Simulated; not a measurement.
# Stack of 2H-CrTe2 under F-SiSi-F chair, unshifted in a perpendicular field

What dipole does a perpendicular field induce in the stack of 2H-CrTe2 under F-SiSi-F chair, unshifted, and does the gap follow? A positive field points along +c.

Program: an electronic-structure code. Level of theory: plane-wave DFT, PBE-D3(BJ), built-in PAW, in the first sound run; inputs show where later runs differ. Results are calculated unless marked as measured.

Report form: the programs' logs are mostly left out.

### Step 1. The structure

The cell holds 7 atoms: 2 Te, 1 Cr, 2 F and 2 Si. Cell: a = 3.676 Å, b = 3.676 Å, c = 51.555 Å, α = 90.0°, β = 90.0°, γ = 120.0°. Regions: layer 1: 2H-CrTe2, 3 atoms (2 Te and 1 Cr); layer 2: F-SiSi-F chair, 4 atoms (2 F and 2 Si). Vacuum lies along c.

### Step 2. Relaxation

The starting cell is a guess, so the in-plane lattice and the atoms are relaxed first, with the slab cut off from its images along the normal.

The input, input.yaml:

```yaml
crystal:
  lattice:
    - [3.6765, 0.0, 0.0]
    - [-1.83825, 3.183942397, 0.0]
    - [0.0, 0.0, 51.5553770009]
  atoms:
    - { symbol: Te, position: [0.3333333333, 0.6666666667, 0.4005401803] }
    - { symbol: Cr, position: [0.0, 0.0, 0.4311420029] }
    - { symbol: Te, position: [0.3333333333, 0.6666666667, 0.4617438254] }
    - { symbol: F, position: [0.6666666667, 0.3333333333, 0.5199336821] }
    - { symbol: Si, position: [0.6666666667, 0.3333333333, 0.5525200019] }
    - { symbol: Si, position: [0.3333333333, 0.6666666667, 0.5668734999] }
    - { symbol: F, position: [0.3333333333, 0.6666666667, 0.5994598197] }
  periodic: [true, true, false]
kpoints:
  mp_grid: { grid: [12, 12, 1] }
hamiltonian:
  xc: pbe
  dispersion: d3bj
scf:
  occupations: { method: fermi_dirac, width: 0.05 }
  convergence: { dr2_threshold: 1.0e-09 }
relax:
  f_tol: 0.004
  max_steps: 90
  cell: {}
output:
  write_potential: true
  write_density: true
  volumetric_format: npy
```

Started as:

```bash
$ dft run input.yaml --threads 4 --pin off --max-ram 6144MiB --backend cpu --events-out ev --progress --plain --runs-dir out
```

Elapsed: 1.9 min, on 4 threads of Intel Xeon Platinum 8375C at 2.90GHz (Ice Lake), shared host; peak memory 1.3 GiB; 7.4 min of CPU time.

Relaxation path:

| step | energy less that of the first step (eV) | largest force component (eV/Å) | volume (Å³) |
| --- | --- | --- | --- |
| 1 | 0.0000 | 2.0211 | 603.50 |
| 2 | 0.0031 | 1.1250 | 598.64 |
| 3 | -0.1429 | 0.4475 | 604.38 |
| 4 | -0.1576 | 0.0711 | 601.66 |
| 5 | -0.1587 | 0.0299 | 601.04 |
| 6 | -0.1592 | 0.0103 | 600.54 |
| 7 | -0.1593 | 0.0024 | 600.26 |
| 8* | -0.1583 | 0.0024 | 600.26 |

Relaxation steps marked * repeat the geometry before them on a plane-wave basis chosen anew for their cell, so energy and pressure can jump there. Relaxation step 2 was tried and not accepted.

The run keeps the 6 symmetry operations that it works with, so distortions that break them were not tested.

| cell as run | before | after | change |
| --- | --- | --- | --- |
| a (Å) | 3.676 | 3.667 | -0.3 % |
| b (Å) | 3.676 | 3.667 | -0.3 % |

The atoms that moved most (Å, along periodic axes as changes of fractional coordinates times the final cell, across vacuum about the mean position):

| atom | dx | dy | dz | length |
| --- | --- | --- | --- | --- |
| Te3 | 0.000 | 0.000 | 0.203 | 0.203 |
| Cr2 | 0.000 | 0.000 | 0.147 | 0.147 |
| Si5 | 0.000 | 0.000 | -0.143 | 0.143 |
| F7 | 0.000 | 0.000 | -0.125 | 0.125 |
| F4 | 0.000 | 0.000 | -0.095 | 0.095 |
| Te1 | 0.000 | 0.000 | 0.079 | 0.079 |
| Si6 | 0.000 | 0.000 | -0.065 | 0.065 |

Numbers from this step:

```yaml
energy_at_zero_smearing: -20228.7342 eV
```

The lattice constant a goes from 3.676 to 3.667 Å.

### Step 3. Atoms held, field 0, start network

A sawtooth potential applies the field, turning back in the middle of the vacuum. With the dipole correction the typed value is the field outside the slab. The induced dipole is small, so the SCF threshold is tight.

The cell differs from the one that the last finished run ended in (c 51.555 → 28.051 Å).

The input, input.yaml:

```yaml
crystal:
  lattice:
    - [3.6666396229, 0.0, 0.0]
    - [-1.8333198115, 3.17540306, 0.0]
    - [0.0, 0.0, 28.0513468454]
  atoms:
    - { symbol: Te, position: [0.3333333333, 0.6666666667, 0.3208402095] }
    - { symbol: Cr, position: [0.0, 0.0, 0.379528974] }
    - { symbol: Te, position: [0.3333333333, 0.6666666667, 0.4377482035] }
    - { symbol: F, position: [0.6666666667, 0.3333333333, 0.5340740716] }
    - { symbol: Si, position: [0.6666666667, 0.3333333333, 0.5922757722] }
    - { symbol: Si, position: [0.3333333333, 0.6666666667, 0.6214164478] }
    - { symbol: F, position: [0.3333333333, 0.6666666667, 0.6791597905] }
kpoints:
  mp_grid: { grid: [18, 18, 1] }
  band_path:
    path: [[0, 0, 0], [0.5, 0, 0], [0.33333333, 0.33333333, 0], [0, 0, 0]]
    npoints: 16
hamiltonian:
  xc: pbe
  dispersion: d3bj
scf:
  occupations: { method: fermi_dirac, width: 0.05 }
  convergence: { dr2_threshold: 1.0e-10 }
efield:
  axis: 3
  dipole_correction: true
  ramp_position: 0.97
  ramp_width: 0.06
  amplitude: 0
output:
  dos: { projected: true, e_range: [-6, 5] }
  bader: true
  write_potential: true
  write_density: true
  volumetric_format: npy
  elf: true
```

Elapsed: 45 s, on 4 threads; peak memory 1 GiB; 3 min of CPU time.

Numbers from this step:

* energy at zero smearing: -20228.7361 eV
* dipole along the normal: -0.07454 e·Å
* gap along the path: 0.2037 eV
* smallest direct gap along the path: 0.2037 eV
* step between the vacuum levels: 1.158 eV
* ionisation energy, upper face: 6.141 eV
* electron affinity, upper face: 5.937 eV
* ionisation energy, lower face: 4.982 eV
* gap, the smaller of path and mesh: 0.2037 eV

Running mean over a fixed 2.8 Å (it still follows the layers) of the planar mean; the ramp of the sawtooth is left out. Electron's electrostatic potential energy less the Fermi level against z:

z (Å), electron's electrostatic potential energy less the Fermi level (eV) and a bar from the least value:
```
        4       4.85 ###########################
        5       4.84 ###########################
        6       4.75 ###########################
        7       3.48 ########################
        8       1.39 ###################
        9      -1.92 ############
       10      -4.21 #######
       11      -4.61 ######
       12      -2.96 #########
       13       0.57 ##################
       14       1.11 ###################
       15       0.24 #################
       16      -5.26 ####
       17      -7.11 
       18      -5.31 ####
       19       0.64 ##################
       20       3.89 #########################
       21       5.87 ##############################
       22       6.00 ##############################
       23       6.00 ##############################
       24       6.00 ##############################
```

The density of states has structure finer than the step of the table below, so its rows give means over 0.2 eV, whole bins alone (the curve runs from -6 to 2.05 eV). Peaks (eV: height): -5.75: 13.2, -5.70: 28.9, -3.19: 8.88, -0.98: 14.9, -0.51: 8.86, 0.75: 13.5, 1.47: 8.24.

Table of density of states by energy, zero at the Fermi level of the run, which the smearing sets inside the gap; means over each step:

energy (eV), density of states (states/eV a cell) and a bar:
```
     -5.8        8.6 ##############################
     -5.6        8.5 ##############################
     -5.4        1.4 #####
     -5.2        0.9 ###
     -5.0        1.5 #####
     -4.8        3.3 ###########
     -4.6        3.1 ###########
     -4.4        2.6 #########
     -4.2        2.2 ########
     -4.0        3.8 #############
     -3.8        2.7 #########
     -3.6        2.7 #########
     -3.4        3.9 #############
     -3.2        5.5 ###################
     -3.0        2.7 #########
     -2.8        2.6 #########
     -2.6        2.7 #########
     -2.4        3.0 ##########
     -2.2        3.5 ############
     -2.0        4.2 ###############
     -1.8        4.4 ###############
     -1.6        5.4 ###################
     -1.4        3.8 #############
     -1.2        2.6 #########
     -1.0        6.2 ######################
     -0.8        3.5 ############
     -0.6        6.8 ########################
     -0.4        4.6 ################
     -0.2        1.8 ######
      0.0        0.0 
      0.2        1.6 ######
      0.4        4.3 ###############
      0.6        4.4 ###############
      0.8        6.3 ######################
      1.0        2.2 ########
      1.2        2.7 #########
      1.4        5.1 ##################
      1.6        4.2 ###############
      1.8        2.7 ##########
```

Projected DOS per atom over height of the atomic layer and energy from the Fermi level. Layers: Te Cr Te F Si Si F from below.

Ten even steps from '0' (0.0 states/eV) to '9' (5.8 states/eV), each cell a mean:
```
0100000
1310000
0100000
1500000
0400000
0000000
0400000
1410000
1210000
1210000
1310000
1110000
1010000
1010000
2120000
1010000
1010000
1010000
1000001
0000000
0001002
0003019
```
Columns: height of the atomic layer (Å) from 9 to 19.1 (not evenly spaced); rows upwards: energy from the Fermi level (eV) from -5.96 to 2.05.

Electronic bands along the path, in eV, zero at the Fermi level of the run, which the smearing sets inside the gap:

| point | band 31 | band 32 | band 33 | band 34 | band 35 | band 36 | band 37 | band 38 |
| --- | --- | --- | --- | --- | --- | --- | --- | --- |
| Γ | -0.92 | -0.27 | -0.14 | -0.14 | 0.07 | 2.40 | 2.40 | 2.44 |
| halfway | -1.39 | -1.07 | -0.78 | -0.46 | 0.70 | 0.96 | 1.26 | 1.51 |
| M | -1.63 | -1.05 | -0.98 | -0.62 | 0.40 | 0.50 | 1.37 | 2.42 |
| halfway | -2.41 | -2.37 | -1.01 | -0.40 | 0.31 | 0.77 | 1.70 | 2.51 |
| K | -2.98 | -2.91 | -1.07 | -0.25 | 0.15 | 1.01 | 1.35 | 2.64 |
| halfway | -1.89 | -1.70 | -0.65 | -0.50 | 0.78 | 0.86 | 1.07 | 1.45 |
| Γ | -0.92 | -0.27 | -0.14 | -0.14 | 0.07 | 2.40 | 2.40 | 2.44 |

Valence density in the ca plane at fractional y = 0.667, with atoms of Te and Si and F within 0.2 Å of it. It is the smooth field of the valence electrons, not physical close to the nuclei.

Values in units of 1e0 e/Å³, 6 rows by 16 columns, each cell a mean:
```
0.0 0.0 0.0 0.1 0.2 0.2 0.2 0.1 0.0 0.1 0.1 0.3 0.1 0.0 0.0 0.0
0.0 0.0 0.1 0.2 0.2 0.2 0.2 0.1 0.0 0.1 0.1 0.3 0.1 0.0 0.0 0.0
0.0 0.0 0.3 1.5 0.4 0.3 1.3 0.7 0.1 0.0 0.1 0.4 0.3 0.8 0.2 0.0
0.0 0.0 0.8 9.9 1.2 0.3 7.7 3.9 0.1 0.0 0.1 0.3 0.5 6.5 1.0 0.0
0.0 0.0 0.6 6.8 0.9 0.3 5.3 2.7 0.1 0.0 0.1 0.3 0.4 4.2 0.6 0.0
0.0 0.0 0.2 0.6 0.3 0.2 0.6 0.4 0.1 0.0 0.1 0.4 0.2 0.3 0.1 0.0
```
Columns run along c (16.0 Å, from fractional 0.20 to 0.77 of the cell), rows up along a (3.7 Å). Atoms in or near the plane, at fractional coordinates: Te at (0.32, 0.33), Te at (0.44, 0.33), Si at (0.62, 0.33), F at (0.68, 0.33).

ELF in the ca plane at fractional y = 0.667, with atoms of Te and Si and F within 0.2 Å of it. It is the smooth field of the valence electrons, not physical close to the nuclei.

Ten even steps from '0' (0.00) to '9' (0.89), each cell a mean:
```
00000000000000001234443111244432100243125887
00000000000000000012221100123210001354124676
00000000000000012344553111245543100232125888
00000000000001256766566422566567610011027999
00000000000013589864345534654357851000026887
00000000000025799741024434431026883000024543
00000000000125799730014433420015884000013323
00000000000024799741024434531136872000024653
00000000000013578865456534654457840000026998
00000000000000246766666312566666510011027999
```
Columns run along c (16.0 Å, from fractional 0.06 to 0.64 of the cell), rows up along a (3.7 Å). Atoms in or near the plane, at fractional coordinates: Te at (0.32, 0.33), Te at (0.44, 0.33), Si at (0.62, 0.33).

Electrostatic potential energy in the ca plane at fractional y = 0.667, with atoms of Te and Si and F within 0.2 Å of it. With pseudopotentials it is smooth inside the atoms' cores, unlike the true potential.

Ten even steps from '0' (-39 eV) to '9' (14 eV), each cell a mean:
```
88888888777776677777788888877666777788888888
88888888877776667777888888877666777788888888
88888887777777677777788888877666777788888888
88888877555677776555678888877776666778888888
88888875455467775455467888887764224665688888
88888764799557763799547888887751001410178888
88888764999647763999747888887750000200068888
88888764799457764699557888887752001420278888
88888875444467775444467888887765335676788888
88888877656677777656678888877776667778888888
```
Columns run along c (16.0 Å, from fractional 0.20 to 0.77 of the cell; values clipped at the 3rd and 97th percentile), rows up along a (3.7 Å). Atoms in or near the plane, at fractional coordinates: Te at (0.32, 0.33), Te at (0.44, 0.33), Si at (0.62, 0.33), F at (0.68, 0.33).

The gap is 0.20 eV, with the valence edge 6.14 eV and the conduction edge 5.94 eV under the upper vacuum level. Spin-orbit coupling, left out in this run, matters for the bands of elements this heavy.

### Step 4. Single point, field 0.03 V/Å

input.yaml, as its differences from that of step 3:

```diff
@@ -29,6 +29,4 @@
   ramp_width: 0.06
-  amplitude: 0
+  amplitude: 0.03
 output:
-  dos: { projected: true, e_range: [-6, 5] }
-  bader: true
   write_potential: true
@@ -36,2 +34 @@
   volumetric_format: npy
-  elf: true
```

Wall time 24 s (4 threads); peak memory 1 GiB; 93 s of CPU time.

The dipole is -0.0534 e·Å, 0.0212 e·Å from its value without field, and the gap 0.199 eV.

### Step 5. Single point, field -0.03 V/Å

input.yaml, as its differences from that of step 4:

```diff
@@ -29,3 +29,3 @@
   ramp_width: 0.06
-  amplitude: 0.03
+  amplitude: -0.03
 output:
```

Elapsed: 21 s, on 4 threads; peak memory 1 GiB; 82 s of CPU time.

The dipole is -0.0957 e·Å, -0.0212 e·Å from its value without field, and the gap 0.209 eV.

### Step 6. Single point, field 0.15 V/Å

input.yaml, as its differences from that of step 5:

```diff
@@ -27,5 +27,5 @@
   dipole_correction: true
-  ramp_position: 0.97
-  ramp_width: 0.06
-  amplitude: -0.03
+  ramp_position: 0.9383
+  ramp_width: 0.0945
+  amplitude: 0.15
 output:
```

Elapsed: 19 s, on 4 threads; peak memory 1 GiB.

The dipole is 0.0312 e·Å, 0.106 e·Å from its value without field, and the gap 0.179 eV.

### Step 7. Atoms held, field 0.25 V/Å

input.yaml, as its differences from that of step 6:

```diff
@@ -29,3 +29,3 @@
   ramp_width: 0.0945
-  amplitude: 0.15
+  amplitude: 0.25
 output:
```

It took 20 s on 4 threads; peak memory 1 GiB; 77 s of CPU time.

The dipole is 0.102 e·Å, 0.176 e·Å from its value without field, and the gap 0.165 eV.

### Step 8. Atoms held, field -0.25 V/Å

input.yaml, as its differences from that of step 7:

```diff
@@ -29,4 +29,6 @@
   ramp_width: 0.0945
-  amplitude: 0.25
+  amplitude: -0.25
 output:
+  dos: { projected: true, e_range: [-6, 5] }
+  bader: true
   write_potential: true
@@ -34 +36,2 @@
   volumetric_format: npy
+  elf: true
```

Run time: 41 s. Hardware: 4 threads; peak memory 1 GiB.

The dipole is -0.251 e·Å, -0.177 e·Å from its value without field, and the gap 0.216 eV.

### Step 9. Response, atoms held

This step: plane-wave DFT, PBE-D3(BJ), built-in PAW; response to a field along the normal, atoms held.

The dipoles give the slope, and the difference of two potentials shows where the field is screened.

This step gave:

| Item | Value |
| --- | --- |
| equivalent conductor thickness p/(ε₀AE) | 10.96 Å |
| distance between the outer atoms | 10.05 Å |

The dipole of the cell by applied field:

| applied field (V/Å) | dipole of the cell (e·Å) |
| --- | --- |
| -0.250 | -0.251 |
| -0.030 | -0.0957 |
| 0.000 | -0.0745 |
| 0.030 | -0.0534 |
| 0.150 | 0.0312 |
| 0.250 | 0.102 |

Local field over the applied field, running mean. From the potentials at -0.03 and 0.03 V/Å; running mean over 2.5 Å. The local field over applied field by z:

| z (Å) | local field over applied field |
| --- | --- |
| 4.5 | 0.996 |
| 5.0 | 0.989 |
| 5.5 | 0.971 |
| 6.0 | 0.930 |
| 6.5 | 0.844 |
| 7.0 | 0.705 |
| 7.5 | 0.537 |
| 8.0 | 0.367 |
| 8.5 | 0.212 |
| 9.0 | 0.0983 |
| 9.5 | 0.0472 |
| 10.0 | 0.0286 |
| 10.5 | 0.0220 |
| 11.0 | 0.0187 |
| 11.5 | 0.0229 |
| 12.0 | 0.0240 |
| 12.5 | 0.0278 |
| 13.0 | 0.0342 |
| 13.5 | 0.0450 |
| 14.0 | 0.0495 |
| 14.5 | 0.0537 |
| 15.0 | 0.0634 |
| 15.5 | 0.0639 |
| 16.0 | 0.0488 |
| 16.5 | 0.0630 |
| 17.0 | 0.120 |
| 17.5 | 0.180 |
| 18.0 | 0.264 |
| 18.5 | 0.399 |
| 19.0 | 0.549 |
| 19.5 | 0.673 |
| 20.0 | 0.791 |
| 20.5 | 0.894 |
| 21.0 | 0.964 |
| 21.5 | 0.990 |
| 22.0 | 0.998 |
| 22.5 | 0.999 |
| 23.0 | 1.000 |
| 23.5 | 1.000 |

Electrons, planar mean, per unit field. The induced electron density by z:

z (Å), induced electron density (e/Å³ per V/Å) and a bar from the least value:
```
      4.5    0.00002 ###############
      5.0    0.00005 ################
      5.5    0.00014 ################
      6.0    0.00036 #################
      6.5    0.00085 ###################
      7.0    0.00182 ########################
      7.5    0.00310 ##############################
      8.0    0.00289 #############################
      8.5    0.00082 ###################
      9.0    0.00055 ##################
      9.5    0.00051 ##################
     10.0   -0.00022 ##############
     10.5    0.00023 ################
     11.0   -0.00074 ############
     11.5    0.00055 ##################
     12.0    0.00004 ################
     12.5   -0.00039 ##############
     13.0   -0.00005 ###############
     13.5   -0.00014 ###############
     14.0   -0.00009 ###############
     14.5    0.00022 ################
     15.0   -0.00004 ###############
     15.5   -0.00041 #############
     16.0   -0.00031 ##############
     16.5    0.00116 #####################
     17.0    0.00036 #################
     17.5   -0.00326 
     18.0   -0.00150 ########
     18.5   -0.00001 ###############
     19.0   -0.00118 ##########
     19.5   -0.00286 ##
     20.0   -0.00171 #######
     20.5   -0.00051 #############
     21.0   -0.00013 ###############
     21.5   -0.00003 ###############
     22.0   -0.00001 ###############
     22.5    0.00000 ###############
     23.0    0.00000 ###############
     23.5    0.00000 ###############
```

The smaller of the gaps on the path and on the k-mesh, counted as 0 under 0.03 eV. Gap against applied field:

| applied field (V/Å) | gap (eV) |
| --- | --- |
| -0.250 | 0.216 |
| -0.030 | 0.209 |
| 0.000 | 0.204 |
| 0.030 | 0.199 |
| 0.150 | 0.179 |
| 0.250 | 0.165 |

By hand: between -0.03 and 0.03 V/Å the dipole changes by 0.04231 e·Å, a slope of 0.7052 e·Å²/V. A perfect conductor of thickness t has p = ε₀AEt, so t = 180.95 × 0.7052 / 11.643 = 10.96 Å (e/ε₀ = 180.95 V·Å, A in Å²).

The induced dipole is that of a conductor 10.96 Å thick.

### Step 10. Relaxing in the field, field 0.1 V/Å

This step: plane-wave DFT, PBE-D3(BJ), built-in PAW.

Now the atoms may follow the field. A weak field makes forces of meV/Å to tens of meV/Å, so the force tolerance is set well below the usual one.

input.yaml, as its differences from that of step 8:

```diff
@@ -14,6 +14,3 @@
 kpoints:
-  mp_grid: { grid: [18, 18, 1] }
-  band_path:
-    path: [[0, 0, 0], [0.5, 0, 0], [0.33333333, 0.33333333, 0], [0, 0, 0]]
-    npoints: 16
+  mp_grid: { grid: [12, 12, 1] }
 hamiltonian:
@@ -29,6 +26,7 @@
   ramp_width: 0.0945
-  amplitude: -0.25
+  amplitude: 0.1
+relax:
+  f_tol: 0.001
+  max_steps: 60
 output:
-  dos: { projected: true, e_range: [-6, 5] }
-  bader: true
   write_potential: true
@@ -36,2 +34 @@
   volumetric_format: npy
-  elf: true
```

The job ended after 31 s (4 threads; peak memory 0.81 GiB; 1.9 min of CPU time).

No atom moved by 0.005 Å in the relaxation.

This step gave:

```
energy at zero smearing : -20228.7316 eV
dipole along the normal : -0.003272 e·Å
```

The relaxation took 5 steps and lowered the energy by 4.9e-5 eV; the largest force on the free atoms ends at 1.4e-4 eV/Å.

The dipole is -0.00327 e·Å, 0.0713 e·Å from its value without field, and the gap on the mesh 0.182 eV.

(Part 1 of 2 ends here.)

[Logs are printed without paths, hosts, clocks, repeated set-up lines and the standing remarks that a program may print on its own settings, such as how far it seeks lower states.]

[Hosts, paths, dates, database ids (printed as entryN), source tags and the programs' standing remarks are cut or masked in the printed files.]

[Maps of the electrostatic potential energy from the program leave out the sawtooth potential of an applied field or a dipole correction, so their vacuum need not be flat; planar profiles and work functions include it.]

[The density of states shown here was stored with 400 of the rows of the run's finer table, so its peaks can read low, often by over a quarter, or be missed, and its means over a window can be off by a tenth or more.]
